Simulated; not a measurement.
# 1T-ZnBr2 bilayer (AA) in a perpendicular field

Aim: how the 1T-ZnBr2 bilayer (AA) screens a field along its normal, and what the field does to its bands. A positive field points along +c.

Calculated with an electronic-structure code; plane-wave DFT, PBE-D3(BJ), built-in PAW.

This is a report of a sequence of runs, with most program output left out.

## (1) The starting structure

The cell holds 6 atoms: 4 Br and 2 Zn. Cell: a = 3.315 Å, b = 3.315 Å, c = 48.753 Å, α = 90.0°, β = 90.0°, γ = 120.0°. Regions: layer 1: 1T-ZnBr2, 3 atoms (2 Br and 1 Zn); layer 2: 1T-ZnBr2, 3 atoms (2 Br and 1 Zn). Vacuum lies along c.

## (2) Relaxing the slab

The starting cell is a guess, so the in-plane lattice and the atoms are relaxed first, with the slab cut off from its images along the normal.

input.yaml reads:

```yaml
crystal:
  lattice:
    - [3.314594, 0.0, 0.0]
    - [-1.657297, 2.8705226072, 0.0]
    - [0.0, 0.0, 48.753265544]
  atoms:
    - { symbol: Br, position: [0.6666666667, 0.3333333333, 0.4092033585] }
    - { symbol: Zn, position: [0.0, 0.0, 0.438192522] }
    - { symbol: Br, position: [0.3333333333, 0.6666666667, 0.4671816855] }
    - { symbol: Br, position: [0.6666666667, 0.3333333333, 0.5328183145] }
    - { symbol: Zn, position: [0.0, 0.0, 0.561807478] }
    - { symbol: Br, position: [0.3333333333, 0.6666666667, 0.5907966415] }
  periodic: [true, true, false]
kpoints:
  mp_grid: { grid: [12, 12, 1] }
hamiltonian:
  xc: pbe
  dispersion: d3bj
scf:
  occupations: { method: fermi_dirac, width: 0.05 }
  convergence: { dr2_threshold: 1.0e-09 }
relax:
  f_tol: 0.004
  max_steps: 90
  cell: {}
output:
  write_potential: true
  write_density: true
  volumetric_format: npy
```

Command:

```
$ dft run input.yaml --threads 4 --pin off --max-ram 8192MiB --backend cpu --events-out ev --progress --plain --runs-dir out
```

Wall time 2.3 min (4 threads of AMD EPYC (Zen 3), shared host); peak memory 1.2 GiB.

Relaxation path:

| step | energy less that of the first step (eV) | largest force component (eV/Å) | volume (Å³) |
| --- | --- | --- | --- |
| 1 | 0.0000 | 2.7508 | 463.87 |
| 2 | -2.0623 | 0.6366 | 510.14 |
| 3 | -2.5632 | 0.4211 | 558.02 |
| 4 | -2.6560 | 0.0761 | 586.31 |
| 5 | -2.6696 | 0.0203 | 589.13 |
| 6 | -2.6705 | 0.0040 | 588.42 |
| 7 | -2.6706 | 0.0045 | 588.17 |
| 8 | -2.6706 | 0.0005 | 588.19 |
| 9* | -2.6930 | 0.0042 | 588.19 |
| 10 | -2.6937 | 0.0009 | 591.26 |
| 11 | -2.6937 | 0.0005 | 592.01 |
| 12* | -2.6939 | 0.0005 | 592.01 |

Relaxation steps marked * repeat the geometry before them on a plane-wave basis chosen anew for their cell, so energy and pressure can jump there.

Forces are held to the 12 operations that the run works with; a distortion that breaks them can't arise in this run.

| cell as run | before | after | change |
| --- | --- | --- | --- |
| a (Å) | 3.315 | 3.745 | +13.0 % |
| b (Å) | 3.315 | 3.745 | +13.0 % |

The atoms that moved most (Å, along periodic axes as changes of fractional coordinates times the final cell, across vacuum about the mean position):

| atom | dx | dy | dz | length |
| --- | --- | --- | --- | --- |
| Br1 | 0.000 | 0.000 | -0.185 | 0.185 |
| Br6 | 0.000 | 0.000 | 0.185 | 0.185 |
| Zn2 | 0.000 | 0.000 | -0.106 | 0.106 |
| Zn5 | 0.000 | 0.000 | 0.106 | 0.106 |
| Br4 | 0.000 | 0.000 | 0.032 | 0.032 |
| Br3 | 0.000 | 0.000 | -0.032 | 0.032 |

Final coordinates:

```cif
data_structure
_symmetry_space_group_name_H-M 'P 1'
_symmetry_Int_Tables_number 1
_cell_length_a 3.7445
_cell_length_b 3.7445
_cell_length_c 48.7533
_cell_angle_alpha 90.000
_cell_angle_beta 90.000
_cell_angle_gamma 120.000
_cell_volume 592.01
loop_
_atom_site_label
_atom_site_type_symbol
_atom_site_fract_x
_atom_site_fract_y
_atom_site_fract_z
_atom_site_occupancy
Br1 Br 0.66667 0.33333 0.40542 1
Zn2 Zn 0.00000 0.00000 0.43602 1
Br3 Br 0.33333 0.66667 0.46653 1
Br4 Br 0.66667 0.33333 0.53347 1
Zn5 Zn 0.00000 0.00000 0.56398 1
Br6 Br 0.33333 0.66667 0.59458 1
```

This step gave:

```
gap on the k-mesh : 3.399 eV
```

The lattice constant a goes from 3.315 to 3.745 Å.

## (3) Single point, field 0, start network

A sawtooth potential applies the field, turning back in the middle of the vacuum. With the dipole correction the typed value is the field outside the slab. The induced dipole is small, so the SCF threshold is tight.

The cell differs from the one that the last finished run ended in (c 48.753 → 27.222 Å).

input.yaml reads:

```yaml
crystal:
  lattice:
    - [3.7445252038, 0.0, 0.0]
    - [-1.8722626019, 3.2428539516, 0.0]
    - [0.0, 0.0, 27.2222761538]
  atoms:
    - { symbol: Br, position: [0.6666666667, 0.3333333333, 0.3306115899] }
    - { symbol: Zn, position: [0.0, 0.0, 0.3854236429] }
    - { symbol: Br, position: [0.3333333333, 0.6666666667, 0.4400564243] }
    - { symbol: Br, position: [0.6666666667, 0.3333333333, 0.5599435757] }
    - { symbol: Zn, position: [0.0, 0.0, 0.6145763571] }
    - { symbol: Br, position: [0.3333333333, 0.6666666667, 0.6693884101] }
kpoints:
  mp_grid: { grid: [18, 18, 1] }
  band_path:
    path: [[0, 0, 0], [0.5, 0, 0], [0.33333333, 0.33333333, 0], [0, 0, 0]]
    npoints: 16
hamiltonian:
  xc: pbe
  dispersion: d3bj
scf:
  occupations: { method: fermi_dirac, width: 0.02585 }
  convergence: { dr2_threshold: 1.0e-10 }
efield:
  axis: 3
  dipole_correction: true
  ramp_position: 0.97
  ramp_width: 0.06
  amplitude: 0
output:
  dos: { projected: true, e_range: [-6, 5] }
  write_potential: true
  write_density: true
  volumetric_format: npy
  elf: true
```

Wall time 34 s (4 threads); peak memory 0.87 GiB; 2.1 min of CPU time.

Numbers from this step:

| Property | Result |
| --- | --- |
| gap on the k-mesh | 3.395 eV |
| dipole along the normal | -1.03e-7 e·Å |
| gap along the path | 3.395 eV |
| smallest direct gap along the path | 3.423 eV |
| ionisation energy, upper face | 6.967 eV |
| electron affinity, upper face | 3.572 eV |
| gap, the smaller of path and mesh | 3.395 eV |

Running mean over a fixed 2.7 Å (it still follows the layers) of the planar mean; the ramp of the sawtooth is left out. Electron's electrostatic potential energy less the Fermi level against z:

z (Å), electron's electrostatic potential energy less the Fermi level (eV) and a bar from the least value:
```
      3.5       5.25 ##############################
      4.0       5.25 ##############################
      4.5       5.25 ##############################
      5.0       5.25 ##############################
      5.5       5.24 ##############################
      6.0       5.22 ##############################
      6.5       5.11 ##############################
      7.0       4.55 ############################
      7.5       2.56 #######################
      8.0      -0.12 ################
      8.5      -2.04 ###########
      9.0      -3.81 ######
      9.5      -5.56 #
     10.0      -5.90 
     10.5      -5.61 #
     11.0      -5.93 
     11.5      -5.54 #
     12.0      -3.79 ######
     12.5      -2.08 ##########
     13.0      -0.37 ###############
     13.5       1.11 ###################
     14.0       0.47 #################
     14.5      -1.40 ############
     15.0      -2.97 ########
     15.5      -4.83 ###
     16.0      -5.99 
     16.5      -5.70 #
     17.0      -5.71 #
     17.5      -5.93 
     18.0      -4.66 ####
     18.5      -2.78 #########
     19.0      -1.10 #############
     19.5       1.35 ####################
     20.0       3.87 ##########################
     20.5       4.96 #############################
     21.0       5.19 ##############################
     21.5       5.23 ##############################
     22.0       5.24 ##############################
     22.5       5.25 ##############################
     23.0       5.25 ##############################
     23.5       5.25 ##############################
     24.0       5.25 ##############################
```

The density of states has structure finer than the step of the table below, so its rows give means over 0.25 eV, whole bins alone (the curve runs from -6 to 3.65 eV). Peaks (eV: height): -5.830: 16.0, -5.480: 14.0, -3.630: 10.8, -2.420: 16.2, -2.110: 35.1, 2.600: 8.59.

The density of states by energy, zero at the Fermi level of the run, which the smearing sets inside the gap; means over each step:

energy (eV), density of states (states/eV a cell) and a bar:
```
    -5.75        8.1 ###################
    -5.50        4.9 ###########
    -5.25        2.1 #####
    -5.00        2.4 ######
    -4.75        3.8 #########
    -4.50        3.3 ########
    -4.25        2.8 #######
    -4.00        3.7 ########
    -3.75        5.7 #############
    -3.50        6.4 ###############
    -3.25        7.2 #################
    -3.00        4.5 ###########
    -2.75        4.6 ###########
    -2.50        8.2 ###################
    -2.25       10.8 #########################
    -2.00       13.0 ##############################
    -1.75        3.4 ########
    -1.50        0.0 
    -1.25        0.0 
    -1.00        0.0 
    -0.75        0.0 
    -0.50        0.0 
    -0.25        0.0 
     0.00        0.0 
     0.25        0.0 
     0.50        0.0 
     0.75        0.0 
     1.00        0.0 
     1.25        0.0 
     1.50        0.0 
     1.75        0.9 ##
     2.00        2.3 #####
     2.25        3.6 ########
     2.50        5.6 #############
     2.75        3.4 ########
     3.00        0.0
```

Projected DOS per atom over height of the atomic layer and energy from the Fermi level. Layers: Br Zn Br Br Zn Br from below.

Values in states/eV, 22 rows by 6 columns, each cell a mean:
```
0.00 0.00 0.00 0.00 0.00 0.00
0.00 0.00 0.00 0.00 0.00 0.00
0.48 1.35 0.48 0.48 1.35 0.48
0.28 0.87 0.27 0.27 0.87 0.28
0.07 0.24 0.07 0.07 0.24 0.07
0.00 0.00 0.00 0.00 0.00 0.00
0.00 0.00 0.00 0.00 0.00 0.00
0.00 0.00 0.00 0.00 0.00 0.00
0.00 0.00 0.00 0.00 0.00 0.00
0.00 0.00 0.00 0.00 0.00 0.00
0.00 0.00 0.00 0.00 0.00 0.00
0.00 0.00 0.00 0.00 0.00 0.00
1.26 0.12 1.19 1.19 0.12 1.26
2.87 0.26 3.04 3.04 0.26 2.87
1.38 0.08 1.08 1.08 0.08 1.38
1.46 0.06 1.37 1.37 0.06 1.46
1.51 0.07 1.55 1.55 0.07 1.51
0.82 0.07 0.87 0.87 0.07 0.82
0.72 0.07 0.77 0.77 0.07 0.72
0.70 0.04 0.73 0.73 0.04 0.70
0.61 0.46 0.63 0.63 0.46 0.61
0.85 1.15 0.93 0.93 1.15 0.85
```
Columns: height of the atomic layer (Å) from 9 to 18.2 (not evenly spaced); rows upwards: energy from the Fermi level (eV) from -5.96 to 3.67.

Electronic bands along the path, in eV, zero at the Fermi level of the run, which the smearing sets inside the gap:

| point | band 23 | band 24 | band 25 | band 26 | band 27 | band 28 | band 29 | band 30 |
| --- | --- | --- | --- | --- | --- | --- | --- | --- |
| Γ | -1.79 | -1.79 | -1.75 | -1.75 | 1.67 | 2.25 | 3.81 | 3.84 |
| halfway | -2.54 | -2.10 | -1.86 | -1.78 | 2.48 | 2.71 | 4.47 | 4.77 |
| M | -2.27 | -2.20 | -2.02 | -1.91 | 1.69 | 1.81 | 4.55 | 4.59 |
| halfway | -2.46 | -2.38 | -2.22 | -2.10 | 2.22 | 2.29 | 5.24 | 5.55 |
| K | -2.54 | -2.54 | -2.21 | -2.21 | 2.37 | 2.70 | 5.62 | 5.62 |
| halfway | -2.42 | -2.34 | -2.17 | -1.94 | 2.73 | 2.78 | 5.22 | 5.24 |
| Γ | -1.79 | -1.79 | -1.75 | -1.75 | 1.67 | 2.25 | 3.81 | 3.84 |

Valence density in the ca plane at fractional y = 0.000, with atoms of Zn within 0.2 Å of it. It is the smooth field of the valence electrons, not physical close to the nuclei.

Ten steps, logarithmic in the rise over the least value, from '0' (0 e/Å³) to '9' (34 e/Å³), each cell a mean:
```
00000000000000000000002686310000000000026873
00000000000000000000001233100000000000012331
00000000000000000000011111110000000000111111
00000000000000000001111000011100000011110000
00000000000000000001111000111110000011110000
00000000000000000001111000111100000011110000
00000000000000000000111000011100000001110000
00000000000000000000001121100000000000011221
00000000000000000000001465200000000000014652
00000000000000000000002798310000000000027983
```
Columns run along c (16.0 Å, from fractional 0.06 to 0.65 of the cell), rows up along a (3.7 Å). Atoms in or near the plane, at fractional coordinates: Zn at (0.39, 0.00), Zn at (0.61, 0.00).

Electrostatic potential energy in the ca plane at fractional y = 0.000, with atoms of Zn within 0.2 Å of it. With pseudopotentials it is smooth inside the atoms' cores, unlike the true potential.

Ten even steps from '0' (-34 eV) to '9' (5 eV), each cell a mean:
```
99999999999999999999984000279999999999840002
99999999999999999999986312689999999999873125
99999999999999999999988777889999999999887778
99999999999999999998888888888899999988888888
99999999999999999998888999888889999988889999
99999999999999999998888999888899999988889999
99999999999999999999888888888999999998888888
99999999999999999999987545789999999999885457
99999999999999999999985100489999999999851003
99999999999999999999973000279999999999830001
```
Columns run along c (16.0 Å, from fractional 0.06 to 0.65 of the cell; values clipped at the 3rd and 97th percentile), rows up along a (3.7 Å). Atoms in or near the plane, at fractional coordinates: Zn at (0.39, 0.00), Zn at (0.61, 0.00).

ELF in the ca plane at fractional y = 0.000, with atoms of Zn within 0.2 Å of it. It is the smooth field of the valence electrons, not physical close to the nuclei.

Values, 6 rows by 16 columns, each cell a mean:
```
0.00 0.00 0.00 0.00 0.00 0.00 0.03 0.12 0.09 0.10 0.11 0.02 0.02 0.10 0.11 0.08
0.00 0.00 0.00 0.00 0.00 0.04 0.31 0.49 0.19 0.22 0.50 0.19 0.15 0.49 0.25 0.17
0.00 0.00 0.00 0.00 0.01 0.13 0.60 0.77 0.32 0.39 0.77 0.37 0.30 0.77 0.45 0.26
0.00 0.00 0.00 0.00 0.00 0.11 0.55 0.72 0.29 0.35 0.73 0.34 0.27 0.73 0.41 0.24
0.00 0.00 0.00 0.00 0.00 0.02 0.19 0.33 0.15 0.17 0.34 0.12 0.09 0.34 0.19 0.14
0.00 0.00 0.00 0.00 0.00 0.00 0.02 0.09 0.06 0.08 0.08 0.01 0.01 0.07 0.09 0.05
```
Columns run along c (16.0 Å, from fractional 0.06 to 0.65 of the cell), rows up along a (3.7 Å). Atoms in or near the plane, at fractional coordinates: Zn at (0.39, 0.00), Zn at (0.61, 0.00).

The gap is 3.39 eV, with the valence edge 6.97 eV and the conduction edge 3.57 eV under the upper vacuum level.

## (4) Atoms held, field 0.1 V/Å

Edit input.yaml of step 3 so:

```diff
@@ -26,7 +26,6 @@
   dipole_correction: true
-  ramp_position: 0.97
-  ramp_width: 0.06
-  amplitude: 0
+  ramp_position: 0.9596
+  ramp_width: 0.0808
+  amplitude: 0.1
 output:
-  dos: { projected: true, e_range: [-6, 5] }
   write_potential: true
@@ -34,2 +33 @@
   volumetric_format: npy
-  elf: true
```

The job ended after 36 s (4 threads; peak memory 0.84 GiB; 2.2 min of CPU time).

The dipole is 0.0617 e·Å, and the gap 3.307 eV.

## (5) Single point, field -0.1 V/Å

Edit input.yaml of step 4 so:

```diff
@@ -28,3 +28,3 @@
   ramp_width: 0.0808
-  amplitude: 0.1
+  amplitude: -0.1
 output:
```

The job ended after 33 s (4 threads; peak memory 0.85 GiB).

The dipole is -0.0617 e·Å, and the gap 3.307 eV.

## (6) Single point, field 0.2 V/Å

Edit input.yaml of step 5 so:

```diff
@@ -28,3 +28,3 @@
   ramp_width: 0.0808
-  amplitude: -0.1
+  amplitude: 0.2
 output:
```

Run time: 35 s. Hardware: 4 threads; peak memory 0.85 GiB.

The dipole is 0.123 e·Å, and the gap 3.148 eV.

## (7) Atoms held, field 0.3 V/Å

Edit input.yaml of step 6 so:

```diff
@@ -26,5 +26,5 @@
   dipole_correction: true
-  ramp_position: 0.9596
-  ramp_width: 0.0808
-  amplitude: 0.2
+  ramp_position: 0.957
+  ramp_width: 0.0861
+  amplitude: 0.3
 output:
```

Elapsed: 37 s, on 4 threads; peak memory 0.85 GiB.

The dipole is 0.185 e·Å, and the gap 2.980 eV.

## (8) Response, atoms held

This step: plane-wave DFT, PBE-D3(BJ), built-in PAW; response to a field along the normal, atoms held.

The dipoles give the slope, and the difference of two potentials shows where the field is screened.

This step gave:

```yaml
equivalent_conductor_thickness_p_eps_0ae: 9.189 Å
distance_between_the_outer_atoms: 9.222 Å
```

Dipole of the cell against applied field:

| applied field (V/Å) | dipole of the cell (e·Å) |
| --- | --- |
| -0.100 | -0.0617 |
| 0.000 | 0 |
| 0.100 | 0.0617 |
| 0.200 | 0.123 |
| 0.300 | 0.185 |

Local field over the applied field, running mean. From the potentials at -0.1 and 0.1 V/Å; running mean over 2.8 Å. Local field over applied field against z:

| z (Å) | local field over applied field |
| --- | --- |
| 5 | 0.997 |
| 6 | 0.969 |
| 7 | 0.812 |
| 8 | 0.509 |
| 9 | 0.247 |
| 10 | 0.150 |
| 11 | 0.151 |
| 12 | 0.240 |
| 13 | 0.395 |
| 14 | 0.416 |
| 15 | 0.274 |
| 16 | 0.162 |
| 17 | 0.143 |
| 18 | 0.212 |
| 19 | 0.439 |
| 20 | 0.751 |
| 21 | 0.951 |
| 22 | 0.995 |
| 23 | 1.000 |

Electrons, planar mean, per unit field. Table of induced electron density by z:

| z (Å) | induced electron density (e/Å³ per V/Å) |
| --- | --- |
| 4.5 | 2.6e-6 |
| 5.0 | 9.3e-6 |
| 5.5 | 3.3e-5 |
| 6.0 | 1.1e-4 |
| 6.5 | 3.3e-4 |
| 7.0 | 9.4e-4 |
| 7.5 | 0.00227 |
| 8.0 | 0.00358 |
| 8.5 | 0.00209 |
| 9.0 | 8.7e-4 |
| 9.5 | -3.5e-4 |
| 10.0 | -0.00139 |
| 10.5 | 2.6e-5 |
| 11.0 | 0.00140 |
| 11.5 | 2.8e-4 |
| 12.0 | -8.8e-4 |
| 12.5 | -0.00213 |
| 13.0 | -0.00289 |
| 13.5 | -6.3e-4 |
| 14.0 | 0.00209 |
| 14.5 | 0.00289 |
| 15.0 | 0.00127 |
| 15.5 | 3.9e-4 |
| 16.0 | -0.00127 |
| 16.5 | -6.7e-4 |
| 17.0 | 8.0e-4 |
| 17.5 | 0.00118 |
| 18.0 | -5.2e-4 |
| 18.5 | -0.00132 |
| 19.0 | -0.00333 |
| 19.5 | -0.00301 |
| 20.0 | -0.00143 |
| 20.5 | -5.4e-4 |
| 21.0 | -1.8e-4 |
| 21.5 | -5.6e-5 |
| 22.0 | -1.6e-5 |
| 22.5 | -4.6e-6 |
| 23.0 | -1.2e-6 |

The smaller of the gaps on the path and on the k-mesh, counted as 0 under 0.03 eV; in a wide-gap layer a fall can come from a state in the tilted vacuum. Table of gap by applied field:

| applied field (V/Å) | gap (eV) |
| --- | --- |
| -0.100 | 3.31 |
| 0.000 | 3.39 |
| 0.100 | 3.31 |
| 0.200 | 3.15 |
| 0.300 | 2.98 |

By hand: between -0.1 and 0.1 V/Å the dipole changes by 0.1233 e·Å, a slope of 0.6166 e·Å²/V. A perfect conductor of thickness t has p = ε₀AEt, so t = 180.95 × 0.6166 / 12.143 = 9.19 Å (e/ε₀ = 180.95 V·Å, A in Å²).

The induced dipole is that of a conductor 9.19 Å thick.

## (9) Results

```json
{
 "gap without field": "3.39 eV",
 "ionisation energy, upper face": "6.97 eV",
 "electron affinity, upper face": "3.57 eV",
 "equivalent conductor thickness, atoms held": "9.19 Å"
}
```

The induced dipole equals that of a perfect conductor 9.19 Å thick, while the outer atoms lie 9.22 Å apart; an out-of-plane ε follows only once a thickness t is chosen, by 1 − 1/ε = 9.19 Å / t. The gap goes from 3.39 eV to 2.98 eV at 0.3 V/Å. In a field the lowest empty level of a wide-gap layer can be a state in the vacuum, whose place depends on the cell. With the field reversed the gap is 3.31 eV at -0.1 V/Å. Semilocal functionals give gaps that are too small, and excitons are not included. Spin-orbit coupling is left out.

[Logs are printed without paths, hosts, clocks, repeated set-up lines and the standing remarks that a program may print on its own settings, such as how far it seeks lower states.]

[Hosts, paths, dates, database ids (printed as entryN), source tags and the programs' standing remarks are cut or masked in the printed files.]

[Maps of the electrostatic potential energy from the program leave out the sawtooth potential of an applied field or a dipole correction, so their vacuum need not be flat; planar profiles and work functions include it.]

[The density of states shown here was stored with 400 of the rows of the run's finer table, so its peaks can read low, often by over a quarter, or be missed, and its means over a window can be off by a tenth or more.]
